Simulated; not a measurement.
# Simulated STM of Rh(100)-c(2x2)-S, hollow site, part 4 of 4

What would an STM show on Rh(100)-c(2x2)-S, hollow site at several biases?

Plane-wave DFT, PBEsol, built-in PAW (the session's first sound run).

So far, work function, upper face (eV): step 2 (relaxing the slab, PBEsol) 5.03; step 3 (band densities for the images, PBEsol) 5.00; step 4 (another functional: hamiltonian.xc = "pbe") 4.95; step 5 (another functional: hamiltonian.xc = "r2scan") 5.10.

## Step 6: Varying the input

This step: plane-wave DFT, PBEsol, built-in PAW; Tersoff-Hamann images.

A run with a changed input: it repeats the earlier run that gave the images with kpoints.mp_grid.grid from [16, 16, 1] to [4, 4, 1]; its output block differs too.

input.yaml

```yaml
crystal:
  lattice:
    - [3.8, 0.0, 0.0]
    - [0.0, 3.8, 0.0]
    - [0.0, 0.0, 24.3537641912]
  atoms:
    - { symbol: Rh, position: [0.0, 0.5, 0.3490220211] }
    - { symbol: Rh, position: [0.5, 0.0, 0.3490220211] }
    - { symbol: Rh, position: [0.0, 0.0, 0.4270387082] }
    - { symbol: Rh, position: [0.5, 0.5, 0.4270387082] }
    - { symbol: Rh, position: [0.0, 0.5, 0.5036475758] }
    - { symbol: Rh, position: [0.5, 0.0, 0.5022511224] }
    - { symbol: Rh, position: [0.0, 0.0, 0.5827166463] }
    - { symbol: Rh, position: [0.5, 0.5, 0.5827166463] }
    - { symbol: S, position: [0.5, 0.0, 0.6358110101] }
kpoints:
  mp_grid: { grid: [4, 4, 1] }
hamiltonian:
  xc: pbesol
scf:
  occupations: { method: fermi_dirac, width: 0.05 }
  convergence: { dr2_threshold: 1.0e-09 }
  n_extra_bands: 20
efield:
  axis: 3
  dipole_correction: true
  ramp_position: 0.97
  ramp_width: 0.06
output:
  band_densities: [{ e_range: [-0.7, 0] }, { e_range: [0, 0.7] }]
  write_potential: true
  write_density: true
  volumetric_format: npy
```

Run with:

```bash
dft run input.yaml --threads 4 --pin off --max-ram 6144MiB --backend cpu --events-out ev --progress --plain --runs-dir out
```

Numbers of over 12 decimals in the logs are rounded to 6 here.

The program printed:

```text
[...]
Crystal: 9 atoms, lattice volume = 351.668 Å³
Basis set: ecut = 420 eV, 6873 PW (Γ)
Bands: 91, of which v1, the nominal top of the filled ones, is band 71 counted from 1 (70 counted from 0)
Symmetry: 8 space group operations
[...]
k-points: 6 of 16
[...]
SCF iter   1: F=—  HF=-51592.982274 eV  |F-HF|=—  |Δ(HF+E_count)|=         —  Δρ=1.21e-2  dr2=3.81e0  ethr=1.77e-3  p=0.042 e·Å  D=2.15e-2 V/Å  ΔV_dip=-0.52 eV  dr2_dipole=1.11e0  V_vac-E_F(+/−)=4.32/4.84 eV  ⟨swp⟩=8.2  Hψ=2523  notcnv=0  defer=13
[...]
SCF iter  14: F=-51592.853229 eV  HF=-51592.853229 eV  |F-HF|=4.95e-10  |Δ(HF+E_count)|=   3.46e-9  Δρ=1.16e-7  dr2=6.22e-11  ethr=1.00e-12  p=0.016 e·Å  D=8.22e-3 V/Å  ΔV_dip=-0.20 eV  dr2_dipole=7.43e-12  V_vac-E_F(+/−)=4.97/5.17 eV  ⟨swp⟩=3.7  Hψ=967  notcnv=0
SCF 1 converged in 14 iterations: F = -51592.853229 eV  dr2 = 6.22e-11
[...]
SCF converged after 14 iterations
Free energy (F): -51592.853229 eV
[...]
Internal energy: -51592.759999 eV  (E = F + TS)
E sigma→0 (E₀):  -51592.806614 eV
Entropy (-TS):   -0.093230 eV (-10.359 meV/atom)
Fermi energy:    4.148776 eV
Dipole field:    D = 0.008219 V/Å  (p = 0.015973 e·Å, saw-weighted, corrected)
Work function:   Φ+ = 4.9660 eV   Φ− = 5.1661 eV
[...]
--- Band table (eV; the first three rows and the last of 6) ---
  k-point 0: bands = [... 67 lower, 4.1920, 4.2313, 4.6614, 4.6614, 4.6908, 4.7304, 4.9846, 5.0439, ... 16 higher]
  k-point 1: bands = [... 67 lower, 3.6332, 3.7020, 3.9957, 4.1129, 4.1648, 4.2876, 4.3026, 4.5996, ... 16 higher]
  k-point 2: bands = [... 67 lower, 2.9671, 3.0651, 3.1567, 3.1605, 3.4955, 3.8469, 4.3066, 4.4077, ... 16 higher]
  k-point 5: bands = [... 67 lower, 3.5788, 3.6000, 4.2920, 4.2920, 4.3431, 4.3955, 4.5770, 4.5770, ... 16 higher]
--- Band densities, each state counted as filled ---
  window                                       electrons  max residual (eV)  cut levels
  e_range: [-0.7, 0]                            8.500000             3.1e-6           0
  e_range: [0, 0.7]                            10.875000             1.3e-4           0
```

Elapsed: 7.4 s, on 4 threads of Arm Neoverse V2, shared host; peak memory 0.87 GiB.

```csv
quantity,this run,earlier run,difference
"work function, upper face (eV)",4.966,4.998,-0.032
"work function, lower face (eV)",5.166,5.077,0.089
dipole along the normal (e·Å),0.01597,0.006335,0.0096
decay constant at -0.7 V (Å⁻¹),1.298,1.252,0.045
"corrugation at -0.7 V, setpoint from 3 Å (Å)",1.336,1.436,-0.10
decay constant at +0.7 V (Å⁻¹),1.107,1.161,-0.054
"corrugation at +0.7 V, setpoint from 3 Å (Å)",0.7306,0.8900,-0.16
```

What moves beyond 0.01 in its unit (for the dipole 0.5 % and 5e-5 e·Å, for corrugations under 0.1 Å a tenth of their size): dipole along the normal (+0.00964 e·Å), corrugation at +0.7 V, setpoint from 3 Å (-0.159 Å), corrugation at -0.7 V, setpoint from 3 Å (-0.1 Å), work function, lower face (+0.089 eV) and decay constant at +0.7 V (-0.0537 Å⁻¹), among others.

The change shows in the results, which are not taken further.

## Step 7: The same run with other settings: magnetization = {"spin_polarized": true}

This step: plane-wave DFT, PBEsol, built-in PAW; Tersoff-Hamann images, but for the change named below.

Another changed input: it repeats the earlier run that gave the images with magnetization to spin_polarized: true; its output block differs too.

input.yaml, the sections that differ from step 6:

```yaml
crystal:
  lattice:
    - [3.8, 0.0, 0.0]
    - [0.0, 3.8, 0.0]
    - [0.0, 0.0, 24.3537641912]
  atoms:
    - { symbol: Rh, position: [0.0, 0.5, 0.3490220211], spin: 1.0 }
    - { symbol: Rh, position: [0.5, 0.0, 0.3490220211], spin: 2.0 }
    - { symbol: Rh, position: [0.0, 0.0, 0.4270387082], spin: 2.0 }
    - { symbol: Rh, position: [0.5, 0.5, 0.4270387082], spin: 1.0 }
    - { symbol: Rh, position: [0.0, 0.5, 0.5036475758], spin: 3.0 }
    - { symbol: Rh, position: [0.5, 0.0, 0.5022511224], spin: 3.0 }
    - { symbol: Rh, position: [0.0, 0.0, 0.5827166463], spin: 3.0 }
    - { symbol: Rh, position: [0.5, 0.5, 0.5827166463], spin: 3.0 }
    - { symbol: S, position: [0.5, 0.0, 0.6358110101], spin: 1.0 }
kpoints:
  mp_grid: { grid: [16, 16, 1] }
magnetization:
  spin_polarized: true
# hamiltonian, scf, efield, output: as in step 6
```

The program printed:

```text
Warning: the band count 91 (scf.n_extra_bands) hosts the net moment |M| = 19.0000 μB (N_el = 142) but caps the reachable moment at 2·n_bands − N_el = 40.0000 μB, below the 97 bands that the automatic rule leaves for it — a moment growing past the seed, or the majority channel's smearing tail, pins there with fewer empty majority states than that count leaves; raise or omit scf.n_extra_bands unless the cap is intended
[...]
Crystal: 9 atoms, lattice volume = 351.668 Å³
Basis set: ecut = 420 eV, 6873 PW (Γ)
Bands: 91, of which v1, the nominal top of the filled ones, is band 71 counted from 1 (70 counted from 0)
Symmetry: 4 space group operations
k-points: 81 of 256
[...]
Starting moments: Σ|m| = 19 μB on 9 of 9 sites
[...]
SCF iter   1: F=—  HF=-51597.993860 eV  |F-HF|=—  |Δ(HF+E_count)|=         —  Δρ=7.94e-2 (↑7.94e-2 ↓4.58e-2)  dr2=1.59e1  dr2_m=1.06e1  M=2.528 μB ∫|m|=2.531 μB  β_m=0.35  ethr=3.10e-3  p=0.000 e·Å  D=5.27e-7 V/Å  ΔV_dip=-0.00 eV  dr2_dipole=5.31e-1  V_vac-E_F(+/−)=5.95/5.95 eV  ⟨swp⟩=9.2  Hψ=73182  notcnv=0  defer=81
[...]
spin=Collinear: LDOS preconditioning applied to the charge; magnetization (m = ρ↑ − ρ↓) channel mixes plain (no charge-response kernel on spin).
SCF iter   2: F=—  HF=-51593.417422 eV  |F-HF|=—  |Δ(HF+E_count)|=    4.58e0  Δρ=4.77e-2 (↑4.77e-2 ↓3.59e-2)  dr2=2.58e0  dr2_m=5.17e0  M=1.715 μB ∫|m|=1.719 μB  β_m=0.48  ethr=3.10e-3  p=0.012 e·Å  D=5.97e-3 V/Å  ΔV_dip=-0.15 eV  dr2_dipole=1.93e-1  V_vac-E_F(+/−)=5.58/5.73 eV  ⟨swp⟩=2.8  Hψ=31899  notcnv=0  defer=1362
density mixer auto → msr1: a metal under ldos (density of states about μ 2.44 of a free-electron gas's, 74 screened modes)
SCF iter   3: F=—  HF=-51592.974451 eV  |F-HF|=—  |Δ(HF+E_count)|=   4.43e-1  Δρ=1.45e-2 (↑1.45e-2 ↓1.31e-2)  dr2=2.18e-1  dr2_m=5.73e-1  M=0.548 μB ∫|m|=0.559 μB  β_m=0.56  ethr=1.82e-3  p=0.021 e·Å  D=1.10e-2 V/Å  ΔV_dip=-0.27 eV  dr2_dipole=9.60e-3  V_vac-E_F(+/−)=5.19/5.46 eV  ⟨swp⟩=2.4  Hψ=22426  notcnv=0  defer=1367
[...]
SCF iter  15: F=-51592.885545 eV  HF=-51592.885545 eV  |F-HF|=3.93e-10  |Δ(HF+E_count)|=  8.73e-11  Δρ=6.23e-8 (↑6.23e-8 ↓5.95e-8)  dr2=2.13e-10  dr2_m=5.71e-12  M=0.000 μB ∫|m|=0.000 μB  ethr=1.00e-12  p=0.006 e·Å  D=3.25e-3 V/Å  ΔV_dip=-0.08 eV  dr2_dipole=5.78e-11  V_vac-E_F(+/−)=5.00/5.08 eV  ⟨swp⟩=12.8  Hψ=47952  notcnv=0
SCF 1 converged in 15 iterations: F = -51592.885545 eV  dr2 = 2.13e-10
[...]
WARN: the starting moments were not kept: the SCF closed with an absolute magnetisation of 7.1e-6 μB, where they sum to 19 μB in size (9 sites). That is at most 0.1 of that sum. Measured as dr2_m measures the in/out step, that magnetisation stands 3.3e-12 eV from none, at or under the dr2_threshold of 1.0e-9 eV: it is no larger than a step whose dr2_m would equal this threshold. The system may hold no moment; this SC [...]
[...]
SCF converged after 15 iterations
Magnetization: 0.0000 μB (71.0000 up, 71.0000 down)
Absolute magnetization: 0.0000 μB (∫|ρ↑−ρ↓|, with the PAW one-centre terms)
[...]
Per-site moments (μB) at R_I (Å): [(1.2757595064636163e-6, 1.108390), (1.0239417543620296e-6, 1.108390), (2.1521270476170004e-7, 1.088652), (-8.928147362086168e-9, 1.088652), (-2.066647255422308e-7, 1.098435), (-1.5254222523358293e-7, 1.088652), (-2.2603070840261733e-7, 0.948030), (-1.6648716577088955e-7, 0.948030), (-1.272082320141532e-7, 0.948030)]
Free energy (F): -51592.885545 eV
[...]
Internal energy: -51592.793298 eV  (E = F + TS)
E sigma→0 (E₀):  -51592.839422 eV
Entropy (-TS):   -0.092246 eV (-10.250 meV/atom)
Fermi energy:    4.148774 eV
Dipole field:    D = 0.003260 V/Å  (p = 0.006336 e·Å, saw-weighted, corrected)
Work function:   Φ+ = 4.9977 eV   Φ− = 5.0771 eV
[...]
--- Band table (eV; the first three rows and the last of 162) ---
  k-point 0 ↑: bands = [... 67 lower, 4.2248, 4.2669, 4.7047, 4.7047, 4.7409, 4.7530, 5.0635, 5.0675, ... 16 higher]
  k-point 1 ↑: bands = [... 67 lower, 4.2076, 4.2392, 4.5554, 4.6873, 4.7129, 4.8131, 4.8857, 4.9979, ... 16 higher]
  k-point 2 ↑: bands = [... 67 lower, 4.0999, 4.2229, 4.3645, 4.4632, 4.6203, 4.7200, 4.8099, 4.8433, ... 16 higher]
  k-point 80 ↓: bands = [... 67 lower, 3.6162, 3.6256, 4.3335, 4.3335, 4.3979, 4.4339, 4.6191, 4.6191, ... 16 higher]
--- Band densities, each state counted as filled ---
  window                                       electrons  max residual (eV)  cut levels
  e_range: [-0.7, 0]                 4.042969 + 4.042969             5.4e-6           0
  e_range: [0, 0.7]                  4.765625 + 4.765625             4.9e-4           0
```

It took 4.9 min on 4 threads; peak memory 4.7 GiB.

Numbers from this step:

- energy at zero smearing: -51592.8394 eV
- work function, upper face: 4.998 eV
- work function, lower face: 5.077 eV
- dipole along the normal: 0.006336 e·Å
- decay constant at -0.7 V: 1.252 Å⁻¹
- corrugation at -0.7 V, setpoint from 3 Å, polarised tip: 1.436 Å
- decay constant at +0.7 V: 1.161 Å⁻¹
- corrugation at +0.7 V, setpoint from 3 Å, polarised tip: 0.8900 Å
- step between the vacuum levels: -0.07940 eV

Tip height over the top atom over a1 and a2. Constant current at the density 2.598e-05 e/Å^3, sample bias -0.7 V.

Values in Å, 12 rows by 16 columns, each cell a mean:
```
2.84 2.89 2.98 3.08 3.16 3.22 3.27 3.29 3.30 3.29 3.25 3.20 3.13 3.03 2.94 2.86
2.78 2.83 2.92 3.02 3.11 3.17 3.22 3.25 3.26 3.24 3.21 3.15 3.08 2.98 2.88 2.80
2.66 2.72 2.82 2.93 3.02 3.09 3.15 3.17 3.18 3.16 3.13 3.07 2.99 2.89 2.78 2.69
2.48 2.56 2.67 2.80 2.90 2.98 3.03 3.06 3.07 3.06 3.01 2.95 2.86 2.75 2.63 2.52
2.20 2.31 2.48 2.63 2.75 2.84 2.90 2.94 2.94 2.93 2.88 2.81 2.71 2.57 2.41 2.26
1.94 2.11 2.33 2.52 2.65 2.75 2.82 2.85 2.86 2.84 2.79 2.72 2.61 2.44 2.25 2.03
2.04 2.18 2.38 2.56 2.69 2.78 2.85 2.88 2.89 2.87 2.82 2.75 2.64 2.49 2.30 2.11
2.34 2.43 2.56 2.71 2.82 2.90 2.96 2.99 3.00 2.98 2.94 2.87 2.78 2.65 2.51 2.38
2.57 2.64 2.75 2.87 2.96 3.03 3.09 3.12 3.12 3.11 3.07 3.01 2.93 2.81 2.70 2.60
2.72 2.78 2.87 2.98 3.07 3.13 3.18 3.21 3.22 3.20 3.17 3.11 3.03 2.93 2.83 2.75
2.81 2.86 2.95 3.05 3.14 3.20 3.25 3.27 3.28 3.27 3.23 3.18 3.10 3.01 2.92 2.84
2.85 2.90 2.99 3.08 3.17 3.23 3.28 3.30 3.31 3.29 3.26 3.21 3.14 3.04 2.95 2.88
```
Columns: a1 from 0 to 0.963; rows upwards: a2 from 0 to 0.963.

Tip height over the top atom over a1 and a2. Constant current at the density 4.148e-05 e/Å^3, sample bias +0.7 V.

Values in Å, 12 rows by 16 columns, each cell a mean:
```
2.88 2.92 2.99 3.07 3.14 3.20 3.24 3.26 3.27 3.26 3.22 3.18 3.11 3.03 2.96 2.90
2.83 2.87 2.94 3.03 3.10 3.16 3.20 3.22 3.23 3.22 3.18 3.14 3.07 2.99 2.91 2.85
2.74 2.79 2.86 2.95 3.02 3.08 3.13 3.16 3.16 3.15 3.11 3.06 3.00 2.91 2.83 2.76
2.63 2.67 2.75 2.84 2.92 2.99 3.03 3.06 3.07 3.05 3.02 2.96 2.89 2.80 2.72 2.65
2.49 2.54 2.62 2.72 2.81 2.87 2.93 2.95 2.96 2.94 2.91 2.85 2.77 2.68 2.59 2.51
2.40 2.45 2.54 2.65 2.74 2.81 2.86 2.89 2.90 2.88 2.84 2.78 2.70 2.60 2.51 2.43
2.43 2.48 2.57 2.67 2.76 2.83 2.88 2.91 2.92 2.90 2.86 2.80 2.73 2.63 2.53 2.45
2.55 2.59 2.67 2.77 2.86 2.92 2.97 3.00 3.00 2.99 2.95 2.90 2.82 2.73 2.64 2.57
2.68 2.73 2.80 2.89 2.97 3.03 3.08 3.11 3.11 3.10 3.06 3.01 2.94 2.85 2.77 2.70
2.79 2.83 2.90 2.99 3.06 3.12 3.17 3.19 3.20 3.18 3.15 3.10 3.03 2.95 2.87 2.81
2.86 2.90 2.96 3.05 3.12 3.18 3.22 3.25 3.25 3.24 3.21 3.16 3.09 3.01 2.94 2.87
2.89 2.93 2.99 3.08 3.15 3.21 3.25 3.27 3.28 3.26 3.23 3.19 3.12 3.04 2.97 2.91
```
Columns: a1 from 0 to 0.963; rows upwards: a2 from 0 to 0.963.

```csv
quantity,this run,earlier run,difference
"work function, upper face (eV)",4.998,4.998,8.9e-6
"work function, lower face (eV)",5.077,5.077,2.5e-5
dipole along the normal (e·Å),0.006336,0.006335,1.3e-6
decay constant at -0.7 V (Å⁻¹),1.252,1.252,-9.2e-6
"corrugation at -0.7 V, setpoint from 3 Å (Å)",1.436,1.436,5.7e-6
decay constant at +0.7 V (Å⁻¹),1.161,1.161,-2.7e-5
"corrugation at +0.7 V, setpoint from 3 Å (Å)",0.8900,0.8900,-2.1e-6
```

Nothing in the table moves by 0.01 in its unit (for the dipole 0.5 % and 5e-5 e·Å). The run took 15 SCF cycles against 11.

## Step 8: Outcome

* work function: 5.00 eV
* filled states, sample bias -0.2 V, setpoint the mean density at 3 Å: corrugation 1.1 Å, highest over S
* filled states, sample bias -0.2 V, setpoint the mean density at 5 Å: corrugation 0.17 Å, highest over S
* filled states, sample bias -0.7 V, setpoint the mean density at 3 Å: corrugation 1.4 Å, highest over S
* filled states, sample bias -0.7 V, setpoint the mean density at 5 Å: corrugation 0.27 Å, highest over S
* filled states, sample bias -1.5 V, setpoint the mean density at 3 Å: corrugation 1.1 Å, highest over S
* filled states, sample bias -1.5 V, setpoint the mean density at 5 Å: corrugation 0.27 Å, highest over S
* empty states, sample bias +0.2 V, setpoint the mean density at 3 Å: corrugation 1.2 Å, highest over S
* empty states, sample bias +0.2 V, setpoint the mean density at 5 Å: corrugation 0.29 Å, highest over S
* empty states, sample bias +0.7 V, setpoint the mean density at 3 Å: corrugation 0.89 Å, highest over S
* empty states, sample bias +0.7 V, setpoint the mean density at 5 Å: corrugation 0.20 Å, highest over S
* empty states, sample bias +1.5 V, setpoint the mean density at 3 Å: corrugation 0.74 Å, highest over S
* empty states, sample bias +1.5 V, setpoint the mean density at 5 Å: corrugation 0.17 Å, highest over S

What this shows: The bright spots lie over S in the filled states and over S in the empty states, with corrugations from 0.17 to 1.4 Å. Between 3 and 5 Å the density falls as exp(−2κz) with κ from 1.11 to 1.29 Å⁻¹, so the current drops by a factor of 9.3 to 13 per ångström. The Tersoff-Hamann model takes an s-wave tip and leaves out forces between tip and sample. The in-plane cell was held at the value typed in, not relaxed. Spin-orbit coupling is left out, which matters for the bands of elements this heavy.

[Logs are printed without paths, hosts, clocks, repeated set-up lines and the standing remarks that a program may print on its own settings, such as how far it seeks lower states.]

[Hosts, paths, dates, database ids (printed as entryN), source tags and the programs' standing remarks are cut or masked in the printed files.]
